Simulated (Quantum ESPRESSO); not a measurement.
# The valence band of La2AlCo2C as photoemission sees it, part 4 of 6

Wanted: projected DOS of La2AlCo2C, weighted into photoemission and X-ray emission spectra, at several levels of theory. Spin–orbit coupling is left out of the bands throughout.

Quantum ESPRESSO 7.5; DFT, PBE, plane waves, ultrasoft GBRV pseudopotentials, scalar-relativistic.

So far. Step 2 (The base run: self-consistent run): The run ends at a pressure of -1.07 GPa, with forces up to 0.45 eV/Å.

**4. Projected DOS and spectra (continued)**

Sums over each group's atoms; left-over states aren't shared out by site. Site centres, by row:

```csv
group,element,shell,occupied states,centre of occupied part (eV),centre up to the window's top (eV)
La1,La,6s,0.7618,-4.829,-3.981
La1,La,5p,10.96,-16.37,-16.37
La1,La,6p,1.814,-6.179,-4.393
La1,La,5d,3.743,-2.841,-0.7638
La1,La,4f,0.3569,-2.194,1.879
Co3,Co,4s,0.9609,-5.2,-4.67
Co3,Co,4p,2.466,-4.801,-3.219
Co3,Co,3d,15.52,-1.934,-1.513
Al5,Al,3s,0.6414,-5.331,-5.015
Al5,Al,3p,1.673,-2.88,-2.058
C6,C,2s,1.093,-10.04,-9.765
C6,C,2p,2.881,-3.877,-3.022
```

Table of broadened DOS, unweighted empty DOS by E, zero at the Fermi level; read off at these points:

E (eV), broadened DOS, unweighted empty DOS (states/eV/cell) and a bar:
```
    -0.97       0.00 
    -0.87       0.00 
    -0.67       0.00 
    -0.57       0.02 
    -0.47       0.07 
    -0.37       0.21 #
    -0.17       1.10 ####
    -0.07       2.01 #######
     0.03       3.22 ############
     0.23       5.96 ######################
     0.33       7.04 ##########################
     0.43       7.64 ############################
     0.53       7.66 ############################
     0.73       6.28 #######################
     0.83       5.30 ####################
     0.93       4.40 ################
     1.13       3.35 ############
     1.23       3.30 ############
     1.33       3.56 #############
     1.43       4.14 ###############
     1.63       6.37 #######################
     1.73       8.15 ##############################
```

The spectra weight each projected shell by its atomic cross section (Dirac–Hartree–Slater) and angular factor, for linear light with the analyser at 54.7° from the polarisation. Broadening, on top of any smearing of the DOS itself: a Gaussian of 0.35 eV and a Lorentzian of 0.1 eV plus 0.03 times the binding energy (full widths), Fermi edge at 300 K. Curves are cut 10 eV under the photon energy, above any shell that the free atom's threshold puts out of reach, or at the lower edge of the window: 11.2 eV at 21.2 eV, 18.7 eV at 100 eV, 18.7 eV at 1486.7 eV, 18.7 eV at 2984.3 eV and 18.7 eV at 5414.7 eV. Dipole terms alone, which is rough above 3 keV; no background, satellites or final-state effects.

Share of each shell in the spectrum's area (%), by photon energy:

```csv
shell,21.2 eV,100 eV,1486.7 eV,2984.3 eV,5414.7 eV
La 5p,0.0,4.2,58.2,77.7,86.8
La 5d,38.9,0.3,8.3,6.8,4.6
La 4f,0.3,2.5,1.1,0.4,0.1
Co 4s,0.1,0.2,1.1,1.4,1.6
Co 3d,33.5,88.8,27.4,10.3,3.8
C 2s,1.9,1.4,1.2,0.8,0.6
C 2p,23.6,1.6,0.1,0.0,0.0
```

Cross sections used, in Mb an electron:

```csv
shell,21.2 eV,100 eV,1486.7 eV,2984.3 eV,5414.7 eV
La 5p,-,0.053,0.0016,4.0e-4,1.1e-4
La 5d,3.4,0.011,6.5e-4,1.0e-4,1.6e-5
La 4f,0.28,0.98,8.8e-4,5.9e-5,4.8e-6
Co 4s,0.043,0.026,3.4e-4,8.2e-5,2.2e-5
Co 3d,0.70,0.79,5.2e-4,3.7e-5,3.3e-6
C 2s,0.58,0.18,3.1e-4,4.2e-5,6.8e-6
C 2p,2.7,0.079,9.8e-6,6.3e-7,5.9e-8
```

At the Fermi level the DOS is 3.93 states/eV a cell, and on the broadened curves Co 3d holds 40 % of the total there.

**5. The base run: bands**

File bands.in:

```
&control
  calculation = 'bands'
  prefix = 'pes'
  outdir = './tmp'
  pseudo_dir = './pp'
  verbosity = 'high'
/
&system
  ibrav = 0
  nat = 6
  ntyp = 4
  ecutwfc = 40.0
  ecutrho = 200.0
  occupations = 'smearing'
  nbnd = 49
  smearing = 'fd'
  degauss = 0.00367
  nspin = 2
  starting_magnetization(2) = 0.118
/
&electrons
  conv_thr = 3.6e-08
  mixing_beta = 0.3
  electron_maxstep = 120
  diago_full_acc = .true.
/
ATOMIC_SPECIES
La 138.9055 la_pbe_v1.uspp.F.UPF
Co 58.9332 co_pbe_v1.2.uspp.F.UPF
Al 26.9815 al_pbe_v1.uspp.F.UPF
C 12.0110 c_pbe_v1.2.uspp.F.UPF
CELL_PARAMETERS angstrom
 -2.092050000 3.058050000 4.545500000
 2.092050000 -3.058050000 4.545500000
 2.092050000 3.058050000 -4.545500000
ATOMIC_POSITIONS crystal
La 0.810770000 0.310770000 0.500000000
La 0.189230000 0.689230000 0.500000000
Co 0.706680000 0.000000000 0.706680000
Co 0.293320000 0.000000000 0.293320000
Al 0.500000000 0.500000000 0.000000000
C 0.000000000 0.000000000 0.000000000
K_POINTS crystal
94
 0.00000000 0.00000000 0.00000000 1
 0.05000000 0.05000000 -0.05000000 1
 0.10000000 0.10000000 -0.10000000 1
 0.15000000 0.15000000 -0.15000000 1
 0.20000000 0.20000000 -0.20000000 1
 0.25000000 0.25000000 -0.25000000 1
 ! [... 86 more points ...]
 0.05000000 0.00000000 0.00000000 1
 0.00000000 0.00000000 0.00000000 1
```

Run with:

```bash
$ OMP_NUM_THREADS=1 mpirun -n 4 pw.x -nk 4 -in bands.in > bands.out
```

The program printed:

```text
[banner, memory and clock lines left out]
Program PWSCF v.7.5 starts

          URL

     Atomic positions and unit cell read from directory:
     ./tmp/pes.save/

     Message from routine setup:
     using ibrav=0 with symmetry is DISCOURAGED, use correct ibrav instead

     G-vector sticks info

     bravais-lattice index     =            0
     lattice parameter (alat)  =      11.0819  a.u.
     unit-cell volume          =     784.9733 (a.u.)^3
     number of atoms/cell      =            6
     number of atomic types    =            4
     number of electrons       =        63.00
     number of Kohn-Sham states=           49
     kinetic-energy cutoff     =      40.0000  Ry
     charge density cutoff     =     200.0000  Ry
     Exchange-correlation= SLA  PW   PBE  PBE
                           (   1   4   3   4   0   0   0)

     celldm(1)=  11.081905  celldm(2)=   0.000000  celldm(3)=   0.000000
     celldm(4)=   0.000000  celldm(5)=   0.000000  celldm(6)=   0.000000

     crystal axes: (cart. coord. in units of alat)
               a(1) = (  -0.356744   0.521470   0.775115 )
               a(2) = (   0.356744  -0.521470   0.775115 )
               a(3) = (   0.356744   0.521470  -0.775115 )

     reciprocal axes: (cart. coord. in units 2 pi/alat)
               b(1) = ( -0.000000  0.958829  0.645066 )
               b(2) = (  1.401566  0.000000  0.645066 )
               b(3) = (  1.401566  0.958829  0.000000 )

     PseudoPot. # 1 for La read from file:
     ./pp/la_pbe_v1.uspp.F.UPF
     Pseudo is Ultrasoft + core correction, Zval = 11.0
     Generated by new atomic code, or converted to UPF format
     Using radial grid of  995 points,  8 beta functions with:
                l(1) =   0
                l(2) =   0
                l(3) =   1
[...]
Q(r) pseudized with  8 coefficients,  rinner =    1.700   1.700   1.700
                                                       1.700   1.700   1.700
                                                       1.700

     PseudoPot. # 2 for Co read from file:
     ./pp/co_pbe_v1.2.uspp.F.UPF
     Pseudo is Ultrasoft + core correction, Zval = 17.0
     Generated by new atomic code, or converted to UPF format
     Using radial grid of  863 points,  6 beta functions with:
[...]
Q(r) pseudized with  8 coefficients,  rinner =    1.200   1.200   1.200
                                                       1.200   1.200

     PseudoPot. # 3 for Al read from file:
     ./pp/al_pbe_v1.uspp.F.UPF
     Pseudo is Ultrasoft + core correction, Zval =  3.0
     Generated by new atomic code, or converted to UPF format
     Using radial grid of  893 points,  3 beta functions with:
[...]
Q(r) pseudized with  8 coefficients,  rinner =    0.900   0.900   0.900
                                                       0.900   0.900

     PseudoPot. # 4 for C  read from file:
[...]
1        La     tau(   1) = (   0.0000000   0.5214697   0.4817650  )
         2        La     tau(   2) = (   0.3567439   0.0000000   0.2933500  )
         3        Co     tau(   3) = (   0.0000000   0.7370244  -0.0000000  )
         4        Co     tau(   4) = (  -0.0000000   0.3059150   0.0000000  )
         5        Al     tau(   5) = (   0.0000000   0.0000000   0.7751150  )
         6        C      tau(   6) = (   0.0000000   0.0000000   0.0000000  )

   Crystallographic axes

     site n.     atom                  positions (cryst. coord.)
         1        La     tau(   1) = (  0.8107700  0.3107700  0.5000000  )
         2        La     tau(   2) = (  0.1892300  0.6892300  0.5000000  )
         3        Co     tau(   3) = (  0.7066800  0.0000000  0.7066800  )
         4        Co     tau(   4) = (  0.2933200  0.0000000  0.2933200  )
         5        Al     tau(   5) = (  0.5000000  0.5000000  0.0000000  )
         6        C      tau(   6) = (  0.0000000  0.0000000  0.0000000  )

     number of k points=    94  Fermi-Dirac smearing, width (Ry)=  0.0037
                       cart. coord. in units 2pi/alat
        k(    1) = (   0.0000000   0.0000000   0.0000000), wk =   0.0106383
        k(    2) = (   0.0000000  -0.0000000   0.0645066), wk =   0.0106383
        k(    3) = (   0.0000000  -0.0000000   0.1290131), wk =   0.0106383
[...]
cryst. coord.
[...]
k(   93) = (   0.0500000   0.0000000  -0.0000000), wk =   0.0106383
        k(   94) = (   0.0000000   0.0000000   0.0000000), wk =   0.0106383

     Dense  grid:    37429 G-vectors     FFT dimensions: (  50,  50,  50)

     Smooth grid:    26843 G-vectors     FFT dimensions: (  45,  45,  45)

     Dynamical RAM for                 wfc:       2.51 MB

     Dynamical RAM for     wfc (w. buffer):       2.51 MB

     Dynamical RAM for           str. fact:       2.28 MB

     Dynamical RAM for           local pot:       0.00 MB

     Dynamical RAM for          nlocal pot:       5.99 MB

     Dynamical RAM for                qrad:      10.91 MB

     Dynamical RAM for          rho,v,vnew:       9.15 MB

     Dynamical RAM for           G-vectors:       2.35 MB

     Dynamical RAM for          h,s,v(r/c):       0.44 MB

     Dynamical RAM for          <psi|beta>:       0.09 MB

     Dynamical RAM for                 psi:       5.01 MB

     Dynamical RAM for                hpsi:       5.01 MB

     Dynamical RAM for                spsi:       5.01 MB

     Dynamical RAM for      wfcinit/wfcrot:       5.07 MB

     Dynamical RAM for           addusdens:      80.53 MB

     Check: negative core charge=   -0.000017
     Generating pointlists ...
     new r_m :   0.1905 (alat units)  2.1113 (a.u.) for type    1
     new r_m :   0.1262 (alat units)  1.3984 (a.u.) for type    2
     new r_m :   0.1719 (alat units)  1.9054 (a.u.) for type    3
     new r_m :   0.1262 (alat units)  1.3984 (a.u.) for type    4

     The potential is recalculated from file :
     ./tmp/pes.save/charge-density

     negative rho (up, down):  4.995E-02 4.996E-02
     Starting wfcs are   74 randomized atomic wfcs

     Band Structure Calculation
     Davidson diagonalization with overlap

     Computing kpt #:     1  of    47 on this pool

     Computing kpt #:     2  of    47 on this pool

     Computing kpt #:     3  of    47 on this pool

[...]
Computing kpt #:    31  of    47 on this pool

     Computing kpt #:    32  of    47 on this pool
```

Wall time 2.3 min (4 MPI ranks of Arm Neoverse V1, shared host).

The run was cut off at its time limit.

[end of part 4 of 6]

[Logs are printed without paths, hosts, clocks, repeated set-up lines and the standing remarks that a program may print on its own settings, such as how far it seeks lower states.]

[Hosts, paths, dates, database ids (printed as entryN), source tags and the programs' standing remarks are cut or masked in the printed files.]

[Maps of the electrostatic potential energy from the unnamed code leave out the sawtooth potential of an applied field or a dipole correction, so their vacuum need not be flat; work functions include it.]

[Peak lists hold at most the 14 tallest peaks of each spectrum; further lines can be left out.]
